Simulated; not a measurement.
**SiSe2 monolayer (2H) under biaxial strain in the plane of the sheet**

Wanted: the shifts of the zone-centre modes of SiSe2 monolayer (2H) with strain.

Program: an electronic-structure code. Level of theory: DFT PBE, scalar-relativistic, plane waves, PAW; PAW set soft_1. Results are calculated unless marked as measured.

## 1. The structure

The cell holds 3 atoms: 1 Si and 2 Se. Cell: a = 3.450 Å, b = 3.450 Å, c = 30.460 Å, α = 90.0°, β = 90.0°, γ = 120.0°. Vacuum lies along c. The height across the vacuum is the one that the program set for its solve, not the one typed.

## 2. A rough relaxation first

A rough relaxation comes first, because large forces or stress need no tight tolerances yet. The program lengthens the typed cell of 20.0 Å along the normal to 30.5 Å, as its cut-off of the electrostatics needs, and moves no atom.

input.yaml

```yaml
crystal:
  lattice:
    - [3.45, 0.0, 0.0]
    - [-1.725, 2.98779, 0.0]
    - [0.0, 0.0, 20.0]
  atoms:
    - { symbol: Si, position: [0.333333, 0.666667, 0.5] }
    - { symbol: Se, position: [0.666667, 0.333333, 0.58325] }
    - { symbol: Se, position: [0.666667, 0.333333, 0.41675] }
  periodic: [true, true, false]
kpoints:
  mp_grid: { grid: [6, 6, 1] }
hamiltonian:
  xc: pbe
  pseudopotentials: { kind: paw, paw: { folder: soft_1 } }
scf:
  occupations: { method: gaussian, width: 0.1 }
output:
  forces: true
  stress: true
  eigenvalues: true
relax:
  adjacent_minimum: "off"
  f_tol: 0.05
  max_steps: 80
  cell: { stress_2d_tol: 0.02 }
```

Launch:

```sh
$ dft run input.yaml --threads 4 --pin off --max-ram 16384MiB --backend cpu --events-out ev --progress --plain --runs-dir out
```

Numbers of over 12 decimals in the logs are rounded to 6 here.

The program printed:

```text
[...]
F+E_penalty+E_count = -11573.77078099 eV   max|allowed force component| = 8.073e-5 eV/Å   (the final SCF, on the basis selected at the relaxed cell)
  cell:  # Å, volume = 312.7937 Å³
    - [3.443489, 0, 0.0]
    - [-1.721745, 2.982149, 0.0]
    - [0.0, 0.0, 30.46]
  atoms:
    - { symbol: Si, position: [0.333333, 0.666667, 0.328299] }
    - { symbol: Se, position: [0.666667, 0.333333, 0.380410] }
    - { symbol: Se, position: [0.666667, 0.333333, 0.276189] }
[key lines of the parts left out:]
SCF converged after 6 iterations
Free energy (F): -11573.770781 eV
Fermi energy:    -5.167100 eV
P = ½ c Tr σ = 0.0018 N/m
```

Elapsed: 10 s, on 4 threads of Arm Neoverse V1, shared host; peak memory 0.56 GiB; 38 s of CPU time.

Relaxation path:

| step | energy less that of the first step (eV) | largest force component (eV/Å) | volume (Å³) |
| --- | --- | --- | --- |
| 1 | 0.0000 | 1.0818 | 313.98 |
| 2 | 0.1773 | 2.1629 | 323.62 |
| 3 | -0.0878 | 0.2206 | 315.43 |
| 4 | -0.0918 | 0.0389 | 314.06 |
| 5 | -0.0922 | 0.0063 | 313.17 |
| 6 | -0.0922 | 0.0001 | 312.79 |
| 7* | -0.0922 | 0.0001 | 312.79 |

Relaxation steps marked * repeat the geometry before them on a plane-wave basis chosen anew for their cell, so energy and pressure can jump there. Relaxation step 2 was tried and not accepted.

The run keeps the 12 symmetry operations that it works with, so distortions that break them were not tested.

| cell as run | before | after | change |
| --- | --- | --- | --- |
| a (Å) | 3.450 | 3.443 | -0.2 % |
| b (Å) | 3.450 | 3.443 | -0.2 % |

The atoms that moved most (Å, along periodic axes as changes of fractional coordinates times the final cell, across vacuum about the mean position):

| atom | dx | dy | dz | length |
| --- | --- | --- | --- | --- |
| Se3 | 0.000 | 0.000 | 0.078 | 0.078 |
| Se2 | 0.000 | 0.000 | -0.078 | 0.078 |

Final coordinates:

```xyz
3
Lattice="3.4435 0.0000 0.0000 -1.7217 2.9821 0.0000 0.0000 0.0000 30.4600" Properties=species:S:1:pos:R:3
Si    0.0000    1.9881   10.0000
Se    1.7217    0.9940   11.5873
Se    1.7217    0.9940    8.4127
```

Numbers from this step:

```
gap on the k-mesh : 0 eV
area per atom     : 3.423 Å²
```

The relaxation ends with a largest force component of 8.1e-5 eV/Å.

## 3. Bringing the structure to rest

The cell and atoms are relaxed, since residual forces and stress would shift the frequencies.

input.yaml

```yaml
crystal:
  lattice:
    - [3.4434891696, 0.0, 0.0]
    - [-1.7217445848, 2.9821490985, 0.0]
    - [0.0, 0.0, 30.46]
  atoms:
    - { symbol: Si, position: [0.3333333333, 0.6666666667, 0.3282994091] }
    - { symbol: Se, position: [0.6666666667, 0.3333333333, 0.3804096425] }
    - { symbol: Se, position: [0.6666666667, 0.3333333333, 0.2761891757] }
  periodic: [true, true, false]
kpoints:
  mp_grid: { grid: [15, 15, 1] }
hamiltonian:
  xc: pbe
  pseudopotentials: { kind: paw, paw: { folder: soft_1 } }
scf:
  occupations: { method: gaussian, width: 0.1 }
output:
  forces: true
  stress: true
  eigenvalues: true
  write_density: true
  write_potential: true
  elf: true
  volumetric_format: npy
relax:
  adjacent_minimum: "off"
  f_tol: 0.005
  max_steps: 80
  cell: { stress_2d_tol: 0.02 }
```

The program printed:

```text
[...]
Crystal: 3 atoms, lattice volume = 312.794 Å³
Basis set: ecut = 420 eV, 6065 PW (Γ), exchange–correlation on 48×48×432 points (8 copies of the dense FFT grid, shifted against one another)
Bands: 22, of which v1, the nominal top of the filled ones, is band 18 counted from 1 (17 counted from 0)
Symmetry: 12 space group operations
[...]
k-points: 27 of 225 (time reversal used)
[...]
SCF iter   7: F=-11573.769770 eV  HF=-11573.769769 eV  |F-HF|=1.59e-7  |Δ(HF+E_count)|=   6.40e-7  Δρ=4.61e-6  dr2=9.56e-8  ethr=2.78e-10  ⟨swp⟩=17.8  Hψ=6732  notcnv=0
SCF 1 converged in 7 iterations: F = -11573.769770 eV  dr2 = 9.56e-8
[...]
relax step   1: F+E_penalty+E_count = -11573.76976953 eV  Δ(F+E_penalty+E_count) = +0.000e0 eV  max|allowed force component| = 7.395e-2 eV/Å  Δτ_max = 0.0000 Å  P = -0.210 N/m  Ω = 312.794 Å³  fix = [c, alpha, beta]  reactions: c +0.000 N/m  (7 SCF iters, dr2 threshold 1.00e-7 eV, accepted)
Crystal: 3 atoms, lattice volume = 309.944 Å³
Basis set: ecut = 420 eV, 6041 PW (Γ), exchange–correlation on 48×48×432 points (8 copies of the dense FFT grid, shifted against one another)
[...]
SCF iter   5: F=-11573.768007 eV  HF=-11573.768007 eV  |F-HF|=6.03e-8  |Δ(HF+E_count)|=   4.52e-7  Δρ=2.91e-6  dr2=2.27e-8  ethr=8.33e-10  ⟨swp⟩=18.6  Hψ=6400  notcnv=0
SCF 2 converged in 5 iterations: F = -11573.768007 eV  dr2 = 2.27e-8
  Residual-converged pass: ⟨swp⟩=1.1  Hψ=705  notcnv=0  max |occ|·‖R‖ = 7.0e-9 eV (tolerance 1.0e-8 eV)  dr2=2.27e-8  dr2_onsite=1.39e-8  max |Δocc| = 4.8e-12
[...]
relax step   2: F+E_penalty+E_count = -11573.76800728 eV  Δ(F+E_penalty+E_count) = +1.762e-3 eV  max|allowed force component| = 1.667e-1 eV/Å  Δτ_max = 0.0194 Å  P = +0.158 N/m  Ω = 309.944 Å³  energy of the carried Pulay correction = +3.617e-5 eV  fix = [c, alpha, beta]  (5 SCF iters, dr2 threshold 3.00e-7 eV, rejected (line search))
Crystal: 3 atoms, lattice volume = 311.620 Å³
[...]
SCF iter   8: F=-11573.770497 eV  HF=-11573.770497 eV  |F-HF|=5.46e-11  |Δ(HF+E_count)|=  7.44e-10  Δρ=2.87e-8  dr2=2.10e-12  ethr=1.00e-12  ⟨swp⟩=12.4  Hψ=4752  notcnv=0
SCF 3 converged in 8 iterations: F = -11573.770497 eV  dr2 = 2.10e-12
relax step   3: F+E_penalty+E_count = -11573.77049668 eV  Δ(F+E_penalty+E_count) = -7.272e-4 eV  max|allowed force component| = 1.195e-2 eV/Å  Δτ_max = 0.0067 Å  P = -0.043 N/m  Ω = 311.620 Å³  energy of the carried Pulay correction = +1.485e-5 eV  fix = [c, alpha, beta]  reactions: c -0.000 N/m  (8 SCF iters, accepted)
[...]
relax step   4: F+E_penalty+E_count = -11573.77051712 eV  Δ(F+E_penalty+E_count) = -2.044e-5 eV  max|allowed force component| = 9.215e-5 eV/Å  Δτ_max = 0.0007 Å  P = +0.001 N/m  Ω = 311.411 Å³  energy of the carried Pulay correction = +1.750e-5 eV  fix = [c, alpha, beta]  reactions: c +0.000 N/m  (4 SCF iters, dr2 threshold 8.92e-9 eV, accepted)
[...]
SCF iter   6: F=-11573.770500 eV  HF=-11573.770500 eV  |F-HF|=6.37e-11  |Δ(HF+E_count)|=  5.46e-12  Δρ=9.73e-9  dr2=2.11e-13  ethr=1.00e-12  ⟨swp⟩=7.1  Hψ=2745  notcnv=0
SCF 5 converged in 6 iterations: F = -11573.770500 eV  dr2 = 2.11e-13
relax step   5: F+E_penalty+E_count = -11573.77049971 eV  Δ(F+E_penalty+E_count) = +1.741e-5 eV  max|allowed force component| = 1.129e-4 eV/Å  Δτ_max = 0.0000 Å  P = +0.001 N/m  Ω = 311.411 Å³  fix = [c, alpha, beta]  reactions: c +0.000 N/m  stress off target by 1.29e-3 N/m on what of the cell is left free  SCF on the basis re-selected at this cell (its energy is not comparable with the rows above)  (6 SCF iters)
[...]
SCF converged after 6 iterations
Free energy (F): -11573.770500 eV
[...]
Internal energy: -11573.763601 eV  (E = F + TS)
E sigma→0 (E₀):  -11573.767050 eV
Entropy (-TS):   -0.006899 eV (-2.300 meV/atom)
Fermi energy:    -5.218407 eV
[...]
--- Forces (eV/Å), atoms counted from 1 ---
  atom   1  Si     0.00000000    -0.00000000     0.00000000
  atom   2  Se    -0.00000000     0.00000000     0.00011289
  atom   3  Se     0.00000000     0.00000000    -0.00011289
  max |Σ_I F_I| component: 1.85e-17 eV/Å
--- 2D stress c σ (N/m, compression-positive) ---
        0.001293      -0.000000       0.000000
        0.000000       0.001293       0.000000
        0.000000       0.000000       0.000000
  P = ½ c Tr σ = 0.0013 N/m
--- Band table (eV; the first three rows and the last of 27) ---
  k-point 0: bands = [... 14 lower, -6.1862, -6.1862, -4.8013, -4.8013, -4.0610, -1.7269, -1.7269, -1.1108]
  k-point 1: bands = [... 14 lower, -6.8095, -6.3163, -5.2269, -4.8799, -3.6563, -1.8711 (-1.8711°), -1.5624, -0.8478]
  k-point 2: bands = [... 14 lower, -7.6544, -6.6385, -6.1269, -5.0889, -3.3640, -2.0104, -1.1714, -0.4239]
  k-point 26: bands = [... 14 lower, -10.0885, -9.3627, -8.6978, -5.7183, -4.5541, -3.2332, 0.0607, 1.0179]
  ° read free of the cell's end (the report's vacuum.weakly_bound_levels)
--- Relaxed structure (4 steps of the walk, 3 accepted, 1 SCFs on fresh bases) ---
[...]
cell:  # Å, volume = 311.4114 Å³
    - [3.435872, -8.456435971432956e-19, 0]
    - [-1.717936, 2.975553, 0]
    - [0, 0, 30.46]
  atoms:
    - { symbol: Si, position: [0.333333, 0.666667, 0.3282994091] }
    - { symbol: Se, position: [0.666667, 0.333333, 0.380604] }
    - { symbol: Se, position: [0.666667, 0.333333, 0.275995] }
```

Run time: 27 s. Hardware: 4 threads; peak memory 0.65 GiB; 1.8 min of CPU time.

The steps of the relaxation:

| step | energy less that of the first step (eV) | largest force component (eV/Å) | volume (Å³) |
| --- | --- | --- | --- |
| 1 | 0.0000 | 0.0740 | 312.79 |
| 2 | 0.0018 | 0.1667 | 309.94 |
| 3 | -0.0007 | 0.0119 | 311.62 |
| 4 | -0.0007 | 0.0001 | 311.41 |
| 5* | -0.0007 | 0.0001 | 311.41 |

Relaxation steps marked * repeat the geometry before them on a plane-wave basis chosen anew for their cell, so energy and pressure can jump there. Relaxation step 2 was tried and not accepted.

Forces are held to the 12 operations that the run works with; a distortion that breaks them can't arise in this run.

| cell as run | before | after | change |
| --- | --- | --- | --- |
| a (Å) | 3.443 | 3.436 | -0.2 % |
| b (Å) | 3.443 | 3.436 | -0.2 % |

The relaxed structure:

```cif
data_structure
_symmetry_space_group_name_H-M 'P 1'
_symmetry_Int_Tables_number 1
_cell_length_a 3.4359
_cell_length_b 3.4359
_cell_length_c 30.4600
_cell_angle_alpha 90.000
_cell_angle_beta 90.000
_cell_angle_gamma 120.000
_cell_volume 311.41
loop_
_atom_site_label
_atom_site_type_symbol
_atom_site_fract_x
_atom_site_fract_y
_atom_site_fract_z
_atom_site_occupancy
Si1 Si 0.33333 0.66667 0.32830 1
Se2 Se 0.66667 0.33333 0.38060 1
Se3 Se 0.66667 0.33333 0.27599 1
```

Numbers from this step:

* area per atom: 3.408 Å²

Electrostatic potential energy in the ac plane at fractional y = 0.333, with atoms of Se within 0.2 Å of it. With pseudopotentials it is smooth inside the atoms' cores, unlike the true potential.

Values in eV, 24 rows by 14 columns, each cell a mean:
```
  0   0   0   0   0   0   0   0   0   0   0   0   0   0
  0   0   0   0   0   0   0   0   0   0   0   0   0   0
  0   0   0   0   0   0   0   0   0   0   0   0   0   0
  0   0   0   0   0   0   0   0   0   0   0   0   0   0
  0   0   0   0   0   0   0   0   0   0   0   0   0   0
  0   0   0   0   0   0   0   0   0   0   0   0   0   0
  0   0   0   0   0   0   0   0   0   0   0   0   0   0
  0   0   0   0   0   0   0   0   0   0   0   0   0   0
  0   0   0   0   0   0   0   0   0   0   0   0   0   0
  0   0   0   0   0   0   0   0   0   0   0   0   0   0
  0   0   0   0   0   0   0   0   0   0   0   0   0   0
  0   0   0   0   0   0   0   0   0   0   0   0   0   0
  0   0   0   0   0   0   0   0   0   0   0   0   0   0
 -1   0   0   0  -1  -1  -1  -2  -2  -2  -2  -2  -1  -1
 -5  -3  -2  -2  -4  -9 -15 -16 -10  -8  -9 -14 -17 -12
 -7  -7  -8  -8  -7  -8 -10 -12 -12 -11 -11 -12 -11  -9
 -7  -8  -9  -8  -7  -7  -9 -11 -11 -11 -11 -11 -10  -8
 -5  -3  -2  -3  -4 -10 -16 -17 -10  -7  -8 -14 -18 -13
 -1  -1   0   0  -1  -1  -1  -2  -3  -4  -3  -3  -2  -1
  0   0   0   0   0   0   0   0   0   0   0   0   0   0
  0   0   0   0   0   0   0   0   0   0   0   0   0   0
  0   0   0   0   0   0   0   0   0   0   0   0   0   0
  0   0   0   0   0   0   0   0   0   0   0   0   0   0
  0   0   0   0   0   0   0   0   0   0   0   0   0   0
```
Columns run along a (3.4 Å; values clipped at the 3rd and 97th percentile), rows up along c (30.5 Å). Atoms in or near the plane, at fractional coordinates: Se at (0.67, 0.38), Se at (0.67, 0.28).

Valence density in the ac plane at fractional y = 0.333, with atoms of Se within 0.2 Å of it. It is the smooth field of the valence electrons, not physical close to the nuclei.

Values in e/Å³, 24 rows by 14 columns, each cell a mean:
```
 0  0  0  0  0  0  0  0  0  0  0  0  0  0
 0  0  0  0  0  0  0  0  0  0  0  0  0  0
 0  0  0  0  0  0  0  0  0  0  0  0  0  0
 0  0  0  0  0  0  0  0  0  0  0  0  0  0
 0  0  0  0  0  0  0  0  0  0  0  0  0  0
 0  0  0  0  0  0  0  0  0  0  0  0  0  0
 0  0  0  0  0  0  0  0  0  0  0  0  0  0
 0  0  0  0  0  0  0  0  0  0  0  0  0  0
 0  0  0  0  0  0  0  0  0  0  0  0  0  0
 0  0  0  0  0  0  0  0  0  0  0  0  0  0
 0  0  0  0  0  0  0  0  0  0  0  0  0  0
 0  0  0  0  0  0  0  0  0  0  0  0  0  0
 0  0  0  0  0  0  0  0  0  0  0  0  0  0
 0  0  0  0  0  0  0  0  0  0  0  0  0  0
 0  0  0  0  0  0  1  2 10 21 16  4  1  0
 0  0  0  0  0  0  0  1  2  3  3  1  1  0
 0  0  0  0  0  0  0  1  1  2  1  1  0  0
 0  0  0  0  0  0  1  3 11 23 17  4  1  1
 0  0  0  0  0  0  0  0  0  0  0  0  0  0
 0  0  0  0  0  0  0  0  0  0  0  0  0  0
 0  0  0  0  0  0  0  0  0  0  0  0  0  0
 0  0  0  0  0  0  0  0  0  0  0  0  0  0
 0  0  0  0  0  0  0  0  0  0  0  0  0  0
 0  0  0  0  0  0  0  0  0  0  0  0  0  0
```
Columns run along a (3.4 Å), rows up along c (30.5 Å). Atoms in or near the plane, at fractional coordinates: Se at (0.67, 0.38), Se at (0.67, 0.28).

ELF in the ac plane at fractional y = 0.333, with atoms of Se within 0.2 Å of it. It is the smooth field of the valence electrons, not physical close to the nuclei.

Ten even steps from '0' (0.00) to '9' (0.78), each cell a mean:
```
00000000000000
00000000000000
00000000000000
00000000000000
00000000000000
00000000000000
00000000000000
00000000000000
00000000000000
00000000000000
00000000000000
00000000000000
00000000111000
20001468899875
73125899766899
75556777655677
76556776555667
73126998655899
30002478999986
00000001111100
00000000000000
00000000000000
00000000000000
00000000000000
```
Columns run along a (3.4 Å), rows up along c (30.5 Å). Atoms in or near the plane, at fractional coordinates: Se at (0.67, 0.38), Se at (0.67, 0.28).

## 4. Tight relaxation

Phonons need small forces and stress, so the relaxation is finished with tight tolerances on 15×15×1 k points.

input.yaml

```yaml
crystal:
  lattice:
    - [3.4358722892, 0.0, 0.0]
    - [-1.7179361446, 2.9755526866, 0.0]
    - [0.0, 0.0, 30.46]
  atoms:
    - { symbol: Si, position: [0.3333333333, 0.6666666667, 0.3282994091] }
    - { symbol: Se, position: [0.6666666667, 0.3333333333, 0.3806042055] }
    - { symbol: Se, position: [0.6666666667, 0.3333333333, 0.2759946127] }
  periodic: [true, true, false]
kpoints:
  mp_grid: { grid: [15, 15, 1] }
hamiltonian:
  xc: pbe
  pseudopotentials: { kind: paw, paw: { folder: soft_1 } }
scf:
  occupations: { method: methfessel_paxton, width: 0.2 }
output:
  forces: true
  stress: true
  eigenvalues: true
relax:
  adjacent_minimum: "off"
  f_tol: 0.001
  max_steps: 60
  cell: { stress_2d_tol: 0.002 }
```

The program printed:

```text
[...]
Crystal: 3 atoms, lattice volume = 311.411 Å³
Basis set: ecut = 420 eV, 6065 PW (Γ), exchange–correlation on 48×48×432 points (8 copies of the dense FFT grid, shifted against one another)
Bands: 22, of which v1, the nominal top of the filled ones, is band 18 counted from 1 (17 counted from 0)
Symmetry: 12 space group operations
[...]
° read free of the cell's end (the report's vacuum.weakly_bound_levels)
--- Relaxed structure (3 steps of the walk, 2 accepted, 1 SCFs on fresh bases) ---
[...]
cell:  # Å, volume = 311.4189 Å³
    - [3.435914, 0.0, 0.0]
    - [-1.717957, 2.975589, 0.0]
    - [0.0, 0.0, 30.46]
  atoms:
    - { symbol: Si, position: [0.333333, 0.666667, 0.328299] }
    - { symbol: Se, position: [0.666667, 0.333333, 0.380602] }
    - { symbol: Se, position: [0.666667, 0.333333, 0.275997] }
[key lines of the parts left out:]
SCF converged after 9 iterations
Free energy (F): -11573.767658 eV
Fermi energy:    -5.212870 eV
P = ½ c Tr σ = -0.0001 N/m
```

Run time: 21 s. Hardware: 4 threads; peak memory 0.65 GiB.

Little changed from the start: no atom moved by 0.005 Å and no cell edge by 0.1 %.

The largest force component left is 0.0065 meV/Å, within the tolerances set.

(Continued in part 2 of 2.)

[Logs are printed without paths, hosts, clocks, repeated set-up lines and the standing remarks that a program may print on its own settings, such as how far it seeks lower states.]

[Hosts, paths, dates, database ids (printed as entryN), source tags and the programs' standing remarks are cut or masked in the printed files.]
